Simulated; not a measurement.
Entries from a set of simulations; values are calculated unless marked as measured. Some values are withheld and marked by numbers in brackets.

### Au wire along [111], 13 atoms a period: bands along the axis

The cell holds 13 atoms: 13 Au. Cell: a = 12.683 Å, b = 11.895 Å, c = 6.472 Å, α = 90.0°, β = 90.0°, γ = 90.0°. Vacuum lies along a and b. The structure's axis is c.

```
method                                                      : DFT PBE, plane waves, PAW; relaxation of a wire's period; PAW set soft_1 (and 1 further level or step)
program                                                     : unnamed code
settings of one run                                         : cutoff 420 eV, 1×1×12 k-mesh, Fermi-Dirac occupations, smearing width 0.05 eV, PAW set soft 1
cost                                                        : 2 runs, 2.8 min in all on 4 threads of Intel Xeon Platinum 8488C (Sapphire Rapids), shared host (the runs of this entry)
notes                                                       : Values taken over the cell’s volume include its vacuum. Spin-orbit coupling is left out.
cell length, PBE                                            : 6.472 Å
ballistic conductance by band crossings, a lower bound, PBE : [1]
```

**V wire along [100], 4 atoms a period: bands along the axis**

The cell holds 4 atoms: 4 V. Cell: a = 9.790 Å, b = 9.790 Å, c = 2.857 Å, α = 90.0°, β = 90.0°, γ = 90.0°. Vacuum lies along a and b. The structure's axis is c.

```
V
1.0
     9.79000    0.00000    0.00000
     0.00000    9.79000    0.00000
     0.00000    0.00000    2.85728
V
4
Direct
  0.36350 0.50000 0.00000
  0.63650 0.50000 0.00000
  0.50000 0.36350 0.50000
  0.50000 0.63650 0.50000
```

```
method              : DFT PBE, plane waves, PAW; relaxation of a wire's period; PAW set soft_1 (and 1 further level or step)
program             : unnamed code
settings of one run : cutoff 420 eV, 1×1×27 k-mesh, Fermi-Dirac occupations, smearing width 0.05 eV, PAW set soft 1
cost                : 2 runs, 20 s in all on 4 threads of Intel Xeon Platinum 8488C (Sapphire Rapids), shared host (the runs of this entry)
notes               : This run has no spin polarisation, although V can carry a moment. Values taken over the cell’s volume include its vacuum. No spin was allowed, though thin wires with open d shells can turn magnetic.
cell length, PBE    : 2.857 Å
gap, PBE            : 0.139 eV
```

Under PBE the cell's length is 2.86 Å, and a gap of 0.14 eV makes it a semiconductor. Where the gap is under about 0.35 eV, the smearing of 0.05 eV partly fills the band edges in the SCF.

**Question.** What are the withheld values?

[1] ballistic conductance by band crossings, a lower bound, PBE (Au wire along [111], 13 atoms a period): 5 G₀. Under PBE the cell's length is 6.47 Å, and the bands cross the Fermi level 5 times between Γ and Z, which gives a perfect wire at least 5 G₀ (opposite crossings within one step of the path cancel in such a count).

[Logs are printed without paths, hosts, clocks, repeated set-up lines and the standing remarks that a program may print on its own settings, such as how far it seeks lower states.]

[Hosts, paths, dates, database ids (printed as entryN), source tags and the programs' standing remarks are cut or masked in the printed files.]
